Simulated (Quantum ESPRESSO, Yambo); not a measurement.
# Quasiparticle gap of MgSe (honeycomb monolayer) in Yambo, part 2 of 2

Aim: the G0W0 gap of MgSe (honeycomb monolayer) on PBE with spin-orbit coupling, step by step.

Quantum ESPRESSO 7.5 and Yambo 5.3.0; PBE and many-body steps on it, plane waves. Known limits of the many-body steps: not at the basis limit; exchange with frozen shells missing.

So far. Step 3 (Bands along the symmetry lines): The gap is 2.690 eV, as in the run before at this level. Step 4 (Empty states on the mesh, 6×6×1 mesh, 130 bands): On this mesh the gap is 2.690 eV.

**5. Conversion and set-up**

This step: Yambo 5.3.0; conversion and set-up on PBE with spin-orbit coupling, plane waves, norm-conserving pseudopotentials.

The states are converted to the many-body program's format and the q mesh is built.

Run with:

```bash
$ (cd o/x.save; p2y > p2y.log; mv SAVE ../..); yambo > setup.log
```

The log of the run:

```text
 Yambo, version 5.3.0

 [02] CORE Variables Setup
 =========================

  [02.01] Unit cells
  ==================

  Cell kind             :  HCP
  Atoms in the cell     :  Mg  Se
  number of Mg atoms    :  1
  number of Se atoms    :  1

  List of atomic masses
  Mass of Mg    :  24.30500
  Mass of Se    :  78.97100

  List of atomic coordinates    : [cc]
  Mg1       : -0.47060E-09   4.7067       13.228      order 1
  Se1       :   4.07611   2.35334  13.22808  order 2

  Alat factors          :   8.15223   7.06003  26.45617 [a.u.]
  Direct lattice volume :   1522.68    [a.u.]
  Direct lattice vectors:  A[ 1 ]  A[ 2 ]  A[ 3 ]
   A[ 1 ]:  1.000000  0.000000  0.000000  [iru]
   8.152226  0.000000  0.000000  [cc]
   A[ 2 ]: -0.500000  1.000000  0.000000  [iru]
  -4.076113  7.060035  0.000000  [cc]
   A[ 3 ]:  0.000000  0.000000  1.000000  [iru]
    0.00000   0.00000  26.45617  [cc]

  Recip. lattice volume :  0.162903 [a.u.]
  Recip. lattice vectors:  B[ 1 ]  B[ 2 ]  B[ 3 ]
   B[ 1 ]:  1.000000  0.500000  0.000000  [iku]
   0.770732  0.444983 -0.000000  [cc]
   B[ 2 ]:  0.000000  1.000000  0.000000  [iku]
   0.000000  0.889965  0.000000  [cc]
   B[ 3 ]:  0.000000  0.000000  1.000000  [iku]
   0.000000 -0.000000  0.237494  [cc]

  [02.02] Symmetries
  ==================

  Inversion symmetry    : yes
  Spatial inversion     : no
  Inversion index       :  13
  K-space Time-reversal : yes
  Magnetic symmetries   : no
  Time-reversal derived K-space symmetries:  13  24
  Group table correct   : yes
  Symmetries units      :  [cc]

   [S  1]:   1.0000       0.0000       0.0000     -0.95676E-19   1.0000       0.0000       0.0000       0.0000       1.0000
   [S  2]:  -1.0000       0.0000       0.0000     -0.26767E-10   1.0000       0.0000       0.0000       0.0000      -1.0000
   [S  3]: -0.500000  0.866025  0.000000 -0.866025 -0.500000  0.000000  0.000000  0.000000  1.000000
[...]
[S  9]: -0.500000 -0.866025  0.000000  0.866025 -0.500000  0.000000  0.000000  0.000000 -1.000000
   [S 10]: -0.500000  0.866025  0.000000 -0.866025 -0.500000  0.000000  0.000000  0.000000 -1.000000
     [... 12 further rows ...]
   [S*23]: -0.500000 -0.866025 -0.000000 -0.866025  0.500000 -0.000000 -0.000000 -0.000000 -1.000000
   [S*24]: -0.500000  0.866025 -0.000000  0.866025  0.500000 -0.000000 -0.000000 -0.000000 -1.000000

  [02.03] Reciprocal space
  ========================

  nG shells         :   6259
  nG charge         :  141641
  nG WFs            :  20885
  nC WFs            :  17740
  G-vecs. in first 80 shells:  [ Number ]
     1    3    5    7   13   25   27   39   51
    53   65   67   79   85   97  109  111  123
   135  141  153  165  177  189  191  203  215
[...]
813   825   837   861   873   885   909   921
  ...
  Shell energy in first 80 shells:  [ mHa ]
[...]
K/Q-points units:
  rlu = crystal or reduced units; cc = cartesian coordinates; iku = interal k-units

  K [1]          [rlu]:  0.000000  0.000000  0.000000
         WF components:  17739
  K [2]          [rlu]:  0.000000  0.166667  0.000000
         WF components:  17740
  K [3]          [rlu]:  0.000000  0.333333  0.000000
         WF components:  17716
  K [4]          [rlu]:  0.000000 -0.500000  0.000000
         WF components:  17692
  K [5]          [rlu]:  0.166667  0.166667  0.000000
         WF components:  17727
  K [6]          [rlu]:  0.166667  0.333333  0.000000
         WF components:  17689
  K [7]          [rlu]:  0.333333  0.333333  0.000000
         WF components:  17730

  [02.05] Energies & Occupations
  ==============================

  [X] === General ===
  [X] Electronic Temperature                        :  0.000000  0.000000 [eV K]
  [X] Bosonic    Temperature                        :  0.000000  0.000000 [eV K]
  [X] Finite Temperature mode                       : no
  [X] El. density                                   :  0.11523E+24 [cm-3]
  [X] Fermi Level                                   : -3.277681 [eV]

  [X] === Gaps and Widths ===
  [X] Conduction Band Min                           :  2.690063 [eV]
  [X] Valence Band Max                              :  0.000000 [eV]
  [X] Filled Bands                                  :  26
  [X] Empty Bands                                   :   27  130
  [X] Direct Gap                                    :  3.093596 [eV]
  [X] Direct Gap localized at k                     :  1
  [X] Indirect Gap                                  :  2.690063 [eV]
  [X] Indirect Gap between kpts                     :   7   1
  [X] Last valence band width                       :  0.575377 [eV]
  [X] 1st conduction band width                     :  2.258288 [eV]

  E @ K [1]:  [eV]
  -74.86830 -74.86830 -46.08413 -46.08413 -45.99215 -45.99215 -45.20931 -45.20931
[...]
occ @ K [1]
[...]
E @ K [2]:  [eV]
[...]
occ @ K [2]
[...]
E @ K [3]:  [eV]
[...]
occ @ K [3]
[...]
E @ K [4]:  [eV]
[...]
occ @ K [4]
[...]
E @ K [5]:  [eV]
[...]
occ @ K [5]
[...]
E @ K [6]:  [eV]
[...]
occ @ K [6]
[...]
E @ K [7]:  [eV]
[...]
occ @ K [7]
[...]
0.000000  0.000000  0.000000  0.000000  0.000000  0.000000  0.000000  0.000000
   0.000000  0.000000  0.000000  0.000000  0.000000  0.000000  0.000000  0.000000

 [03] Transferred momenta grid and indexing
 ==========================================

 IBZ Q-points                                      :   7
 BZ  Q-points                                      :   36

 K/Q-points units:
 rlu = crystal or reduced units; cc = cartesian coordinates; iku = interal k-units

 Q [1]          [rlu]:  0.000000  0.000000  0.000000
 Q [2]          [rlu]: -0.18413E-19  0.16667       0.0000
 Q [3]          [rlu]: -0.36826E-19  0.33333       0.0000
 Q [4]          [rlu]:  0.55239E-19 -0.50000       0.0000
 Q [5]          [rlu]:  0.166667  0.166667  0.000000
 Q [6]          [rlu]:  0.166667  0.333333  0.000000
 Q [7]          [rlu]:  0.333333  0.333333  0.000000

  [03.01] X indexes
  =================

   [03.01.01] Sigma indexes
   ========================

 [06] Game Over & Game summary
```

**6. Screening and self-energy, 6×6×1 mesh, 130 bands, screening to 74.8 eV**

G0W0 replaces the xc potential by the self-energy, built once from these orbitals. Only a window of levels is corrected, while the sums run over the empty bands that the input names.

This step: G0W0 on PBE with spin-orbit coupling, plane waves, norm-conserving pseudopotentials.

gw3.in

```
HF_and_locXC
gw0
dyson
ppa
em1d
rim_cut
rim_w
RandQpts= 3000000
RandGvec= 100 RL
CUTGeo= "slab z"
RandGvecW= 9 RL
EXXRLvcs= 78 Ry
VXCRLvcs= 312 Ry
Chimod= "HARTREE"
% BndsRnXp
 1 | 130 |
%
NGsBlkXp= 5.5 Ry
% LongDrXp
 1 | 1 | 0 |
%
% GbndRnge
 1 | 130 |
%
DysSolver= "n"
ExtendOut
PPAPntXp= 27.21138 eV
% QPkrange
 7 | 7 | 23 | 30 |
 1 | 1 | 23 | 30 |
%
```

Run with:

```bash
$ OMP_NUM_THREADS=1 mpirun -n 4 yambo -F gw3.in -J gw3 -C gw3 > gw3.log
```

The log of the run:

```text
 Yambo, version 5.3.0

 [02] CORE Variables Setup
 =========================

  [... cell, symmetries and grids as in the set-up ...]

  [02.05] Energies & Occupations
  ==============================

  [X] === General ===
  [X] Electronic Temperature                        :  0.000000  0.000000 [eV K]
  [X] Bosonic    Temperature                        :  0.000000  0.000000 [eV K]
  [X] Finite Temperature mode                       : no
  [X] El. density                                   :  0.11523E+24 [cm-3]
  [X] Fermi Level                                   : -3.277681 [eV]

  [X] === Gaps and Widths ===
  [X] Conduction Band Min                           :  2.690063 [eV]
  [X] Valence Band Max                              :  0.000000 [eV]
  [X] Filled Bands                                  :  26
  [X] Empty Bands                                   :   27  130
  [X] Direct Gap                                    :  3.093596 [eV]
  [X] Direct Gap localized at k                     :  1
  [X] Indirect Gap                                  :  2.690063 [eV]
  [X] Indirect Gap between kpts                     :   7   1
  [X] Last valence band width                       :  0.575377 [eV]
  [X] 1st conduction band width                     :  2.258288 [eV]

 [03] Transferred momenta grid and indexing
 ==========================================

 IBZ Q-points                                      :   7
 BZ  Q-points                                      :   36

 K/Q-points units:
 rlu = crystal or reduced units; cc = cartesian coordinates; iku = interal k-units

 Q [1]          [rlu]:  0.000000  0.000000  0.000000
 Q [2]          [rlu]: -0.18413E-19  0.16667       0.0000
 Q [3]          [rlu]: -0.36826E-19  0.33333       0.0000
 Q [4]          [rlu]:  0.55239E-19 -0.50000       0.0000
 Q [5]          [rlu]:  0.166667  0.166667  0.000000
 Q [6]          [rlu]:  0.166667  0.333333  0.000000
 Q [7]          [rlu]:  0.333333  0.333333  0.000000

 [04] Coloumb potential Random Integration (RIM)
 ===============================================

 Performing RIM of v_slab

  [04.01] RIM initialization
  ==========================

  * Diagonal components only detected *

  8 x (sBL volume)        :  0.036201 [a.u.]
  sBZ random points       :  3000000
  Points outside the sBZ  :  24001124
  RL volume               :  0.162903 [a.u.]
  Integrated volume       :  0.162896 [a.u.]

  [04.02] RIM integrals
  =====================

  Gamma point sphere radius             :  0.034828 [a.u.]
  Points outside the sphere             :  2398760
  [Int_sBZ(q=0) 1/q^2]*(Vol_sBZ)^(-1/3) =:  7.347876
                                 should be <:  7.795600

  Summary of Coulomb integrals for non-metallic bands |Q|[au] RIM/Bare

  Q [1] 0.100000E-4 0.942567 * Q [2] 0.148328 0.938413
  Q [5] 0.256911 1.004225 * Q [3] 0.296655 1.010275
  Q [6] 0.392438 1.013139 * Q [4] 0.444983 1.012456
  Q [7] 0.513822 1.010191
  Non-periodic chartesian directions : none
  Optical renormalization            :  26.45617 [au]
  Polarizability dimension           : length

 [05] Coloumb potential CutOffslab
 =================================

 Cut directionsZ
 Slab Cutoff:Z
 Symmetry test passed : yes

 [06] Dipoles
 ============

  [06.01] Setup: observables and procedures
  =========================================

 [07] Dynamic Dielectric Matrix (PPA)
 ====================================

 [WR./gw3//ndb.pp]---------------------------------------------------------------
  Brillouin Zone Q/K grids (IBZ/BZ)                :    7   36    7   36
  RL vectors                                       :  20899 [WF]
  Coulomb cutoff potential                         : slab z
  Electronic Temperature                           :  0.000000 [K]
  Bosonic    Temperature                           :  0.000000 [K]
  PPA    diel. fun.  energies                      : Perdew, Burke & Ernzerhof(X)+Perdew, Burke & Ernzerhof(C)
  wavefunctions                                    : Perdew, Burke & Ernzerhof(X)+Perdew, Burke & Ernzerhof(C)
  Global Gauge                                     : length
  X matrix size                                    :   411
  X band range                                     :    1  130
  X e/h energy range                               : -1.000000 -1.000000 [eV]
  X Time ordering                                  : R
  X Hxc Kernel                                     : HARTREE
  X Drude frequency                                :  0.000000  0.000000
  X poles                                          :  100.0000 [o/o]
  RL vectors in the sum                            :  20899
  [r,Vnl] included                                 : yes
  Field direction                                  :  0.707107E-5  0.707107E-5   0.00000
  BZ energy Double Grid                            : no
  BZ energy DbGd points                            : 0
  BZ Q point size factor                           : -1.000000
  X Optical Averaged directions                    : none

 [08] Local Exchange-Correlation + Non-Local Fock
 ================================================

 [VXC] Plane waves :  141641
 [EXS] Plane waves :  17751

 QP @ state[ 1 ] K range:  1  1
 QP @ state[ 1 ] b range:  23  30
 QP @ state[ 2 ] K range:   7   7
 QP @ state[ 2 ] b range:  23  30

 [xc] Functional : Perdew, Burke & Ernzerhof(X)+Perdew, Burke & Ernzerhof(C)
 [xc] LIBXC used to calculate xc functional
  PP Number of Atomic Species                      :  2
  NLCC RL compoments                               :  141641
  PP Number of Atomic Species                      :  2
  NLCC RL compoments                               :  141641

 [xc] E_xc :  -19.65700 [Ha]
      E_xc :  -39.31401 [Ry]

  Local XC kind (lXC) : Perdew, Burke & Ernzerhof(X)+Perdew, Burke & Ernzerhof(C)
  Non-Local XC kind (nlXC) : Hartree-Fock

  Corrections @ K [1] :  [eV]
 <23|nlXC|23> = -16.56616 -0.86448E-17 <23|lXC|23> = -12.60553  0.59005E-17
 <24|nlXC|24> = -16.56616 -0.10531E-17 <24|lXC|24> = -12.60553 -0.47204E-16
 <25|nlXC|25> = -17.01855 -0.76760E-17 <25|lXC|25> = -13.17979 -0.28258E-16
 <26|nlXC|26> = -17.01855 -0.58234E-17 <26|lXC|26> = -13.17979  0.79288E-17
 <27|nlXC|27> = -4.819408 -0.27816E-18 <27|lXC|27> = -8.013787 -0.18882E-15
 <28|nlXC|28> = -4.819408 -0.10996E-17 <28|lXC|28> = -8.013787  0.94408E-16
 <29|nlXC|29> = -1.067433  0.16717E-18 <29|lXC|29> = -2.632670  0.000000
 <30|nlXC|30> = -1.067432 -0.25642E-18 <30|lXC|30> = -2.632668  0.29503E-17

  Corrections @ K [7] :  [eV]
 <23|nlXC|23> = -16.04083  0.73655E-18 <23|lXC|23> = -11.73201 -0.11801E-15
 <24|nlXC|24> = -15.73316  0.16900E-17 <24|lXC|24> = -11.54233 -0.14161E-15
 <25|nlXC|25> = -16.15951 -0.43033E-17 <25|lXC|25> = -12.01884  0.94408E-16
 <26|nlXC|26> = -16.14926  0.95618E-17 <26|lXC|26> = -12.01208  0.000000
 <27|nlXC|27> = -2.615210 -0.11813E-17 <27|lXC|27> = -6.257646 -0.29503E-16
 <28|nlXC|28> = -2.620768  0.61884E-18 <28|lXC|28> = -6.256051 -0.47204E-16
 <29|nlXC|29> = -5.204063  0.60621E-18 <29|lXC|29> = -8.876034  0.94408E-16
 <30|nlXC|30> = -5.100134  0.12934E-17 <30|lXC|30> = -8.766224 -0.18882E-15

  [08.01] Hartree-Fock occupations report
  =======================================

  [Hartree-Fock] === General ===
  [Hartree-Fock] Electronic Temperature             :  0.000000  0.000000 [eV K]
  [Hartree-Fock] Bosonic    Temperature             :  0.000000  0.000000 [eV K]
  [Hartree-Fock] Finite Temperature mode            : no
  [Hartree-Fock] El. density                        :  0.11523E+24 [cm-3]
  [Hartree-Fock] Fermi Level                        : -3.277681 [eV]

  [Hartree-Fock] === Gaps and Widths ===
  [Hartree-Fock] Conduction Band Min                :  3.528070 [eV]
  [Hartree-Fock] Valence Band Max                   : -0.099014 [eV]
  [Hartree-Fock] Filled Bands                       :  26
  [Hartree-Fock] Empty Bands                        :   27  130
  [Hartree-Fock] Direct Gap                         :  4.103447 [eV]
  [Hartree-Fock] Direct Gap localized at k          :  2
  [Hartree-Fock] Indirect Gap                       :  3.627085 [eV]
  [Hartree-Fock] Indirect Gap between kpts          :   4   2
  [Hartree-Fock] Last valence band width            :  4.143279 [eV]
  [Hartree-Fock] 1st conduction band width          :  5.062716 [eV]

 [09] Dyson equation: Newton solver
 ==================================

  [09.01] RIM-W interpolation
  ===========================

  [WARNING] RIM-W works only for 2D semiconductors with slab cutoff
  Found compatible q grid: 2D
  q_min[ 1 ]:  0.16667      0.50597E-11   0.0000     [rlu]
   0.166667  0.083333  0.000000 [iku]
  q_min[ 2 ]:  0.18413E-19  0.16667       0.0000     [rlu]
   0.18413E-19  0.16667       0.0000     [iku]
  G-vectors :  13
  G-vectors loaded:  139
  Number of interpolated frequencies:  2

  Evaluating coefficients q = 0
  Evaluating coefficients q = 0

  [09.02] RIM-W integrals
  =======================

  8 x (sBL volume)        :  0.036201 [a.u.]
  sBZ random points       :  3000000
  Points outside the sBZ  :  24001124
  RL volume               :  0.162903 [a.u.]
  Integrated volume       :  0.162896 [a.u.]

  [09.03] RIM integrals
  =====================

  Comparison between head Wc = W - v averages: < Wc > [au] RIM-W/RIM

   < -Wc [Q = 1] > 0.119570E-1 0.707798E-5 * < -Wc [Q = 2] > 0.003131 0.003015
   < -Wc [Q = 3] > 0.644323E-3 0.632446E-3 * < -Wc [Q = 4] > 0.220892E-3 0.217739E-3
   < -Wc [Q = 5] > 0.928554E-3 0.911164E-3 * < -Wc [Q = 6] > 0.318032E-3 0.314338E-3
   < -Wc [Q = 7] > 0.157113E-3 0.156281E-3

  Comparison between head Wc = W - v averages: < Wc > [au] RIM-W/RIM

   < -Wc [G = 1,G`=0] > 0.119570E-1 0.707798E-5 * < -Wc [G = 2,G`=0] >-0.001043 0.000000
   < -Wc [G = 3,G`=0] >-0.001043 0.000000 * < -Wc [G = 4,G`=0] > 0.640752E-4  0.00000
   < -Wc [G = 5,G`=0] > 0.640752E-4  0.00000 * < -Wc [G = 6,G`=0] >-0.333388E-4  0.00000
   < -Wc [G = 7,G`=0] >-0.333388E-4  0.00000 * < -Wc [G = 8,G`=0] >-0.205695E-5  0.00000
   < -Wc [G = 9,G`=0] >-0.538880E-5  0.00000 * < -Wc [G = 10,G`=0] >-0.202930E-5  0.00000
   < -Wc [G = 11,G`=0] >-0.216431E-5  0.00000 * < -Wc [G = 12,G`=0] >-0.533658E-5  0.00000
   < -Wc [G = 13,G`=0] >-0.214118E-5  0.00000

 [10] G0W0 (W PPA)
 =================

 [  GW  ] Bands range     :    1  130
 [GW/PPA] G damping       :  0.100000 [eV]

 QP @ state[ 1 ] K range:  1  1
 QP @ state[ 1 ] b range:  23  30
 QP @ state[ 2 ] K range:   7   7
 QP @ state[ 2 ] b range:  23  30

  Sc/G bands                                       :    1  130
  Sc/G damping                                     :  0.100000 ev
  Sc bands terminator                              : no
  Sx RL components                                 :  17751

  QP @ state[ 1 ] K range                          :  1  1
  QP @ state[ 1 ] b range                          :  23  30
  QP @ state[ 2 ] K range                          :   7   7
  QP @ state[ 2 ] b range                          :  23  30
  GF energies kind                                 : Perdew, Burke & Ernzerhof(X)+Perdew, Burke & Ernzerhof(C)
  GF WF`s kind                                     : Perdew, Burke & Ernzerhof(X)+Perdew, Burke & Ernzerhof(C)
  Xs energies kind                                 : Perdew, Burke & Ernzerhof(X)+Perdew, Burke & Ernzerhof(C)
  Xs WF`s kind                                     : Perdew, Burke & Ernzerhof(X)+Perdew, Burke & Ernzerhof(C)

 [14] Game Over & Game summary
```

This step gave:

- G0W0 gap on the points computed: 5.730 eV
- starting gap on the mesh: 2.690 eV
- k of the valence top: 0.3333, 0.3333, 0
- k of the conduction bottom: 0, 0, 0
- least direct G0W0 gap on the computed points: 5.932 eV
- Z at the valence top: 0.8054
- Z at the conduction bottom: 0.8496

The gap on the mesh goes from 2.69 eV to 5.73 eV, a correction of +3.04 eV.

Limits: finite bands, cutoff and mesh; exchange with frozen shells missing. v1 is the top filled band, c1 the lowest empty one. The levels before and after the correction (eV, zero at the valence-band top of each column):

|  | conduction bottom | valence top |
| --- | --- | --- |
| Kohn-Sham | 2.69 | 0.00 |
| G0W0 | 5.73 | 0.00 |

|  | level | energy (eV) |
| --- | --- | --- |
| Kohn-Sham | Γ v3 | -0.574 |
| Kohn-Sham | Γ v2-v1 | -0.404 |
| Kohn-Sham | Γ c1-c2 | 2.690 |
| Kohn-Sham | Γ c3 | 5.239 |
| Kohn-Sham | (0.333 0.333 0) v3 | -1.894 |
| Kohn-Sham | (0.333 0.333 0) v2 | -0.004 |
| Kohn-Sham | (0.333 0.333 0) v1 | 0.000 |
| Kohn-Sham | (0.333 0.333 0) c1-c2 | 4.948 |
| Kohn-Sham | (0.333 0.333 0) c3 | 6.233 |
| G0W0 | Γ v3 | -0.449 |
| G0W0 | Γ v2-v1 | -0.202 |
| G0W0 | Γ c1-c2 | 5.730 |
| G0W0 | Γ c3 | 7.717 |
| G0W0 | (0.333 0.333 0) v3 | -1.840 |
| G0W0 | (0.333 0.333 0) v2 | -0.004 |
| G0W0 | (0.333 0.333 0) v1 | 0.000 |
| G0W0 | (0.333 0.333 0) c1-c2 | 8.117 |
| G0W0 | (0.333 0.333 0) c3 | 9.430 |

**7. Where the time went**

Times are wall times on the hardware named with each run, good to a factor of about two.

| step | time | memory (GiB) |
| --- | --- | --- |
| ground state | 55 s | 1.5 |
| bands along the symmetry lines | 47 s | 0.93 |
| empty states on the mesh | 83 s | 1.9 |

**8. Summary of results**

```yaml
pbe_gap: 2.69 eV, indirect
g0w0_gap_on_the_mesh: 5.73 eV
gw_settings: 6×6×1 mesh, 130 bands, screening to 74.8 eV, Godby-Needs plasmon pole
known_limits: not at the basis limit; exchange with frozen shells missing
```

G0W0 moves the gap on the mesh from 2.69 eV to 5.73 eV (+3.04 eV), with Z of 0.81 and 0.85 at the edges. Only 2 of the mesh's irreducible points were corrected, so a valley elsewhere could overtake. The dearest step here is «screening and self-energy». Bands and cutoff are finite, so the gap is not at the basis limit. The miss can reach some tenths of an eV and take either sign; the mesh is an error of its own. In the G0W0 run levels were corrected at 2 k points alone, so a gap called «on the mesh» is the least over those, and an edge elsewhere would be missed. The norm-conserving file of at least one element keeps a d shell over frozen s and p shells of the same row. Exchange with those shells is missing from the self-energy, an error of 0.3 to 0.9 eV in cases checked, whose sign depends on which edge lies on those atoms.

[Paths, hosts, dates, memory and timing lines, banners, echoed tables and standing remarks are left out of the program output.]

[Logs are printed without paths, hosts, clocks, repeated set-up lines and the standing remarks that a program may print on its own settings, such as how far it seeks lower states.]

[Runs of the session that timed out or met a known fault of the program may be left out.]

[Hosts, paths, dates, database ids (printed as entryN), source tags and the programs' standing remarks are cut or masked in the printed files.]
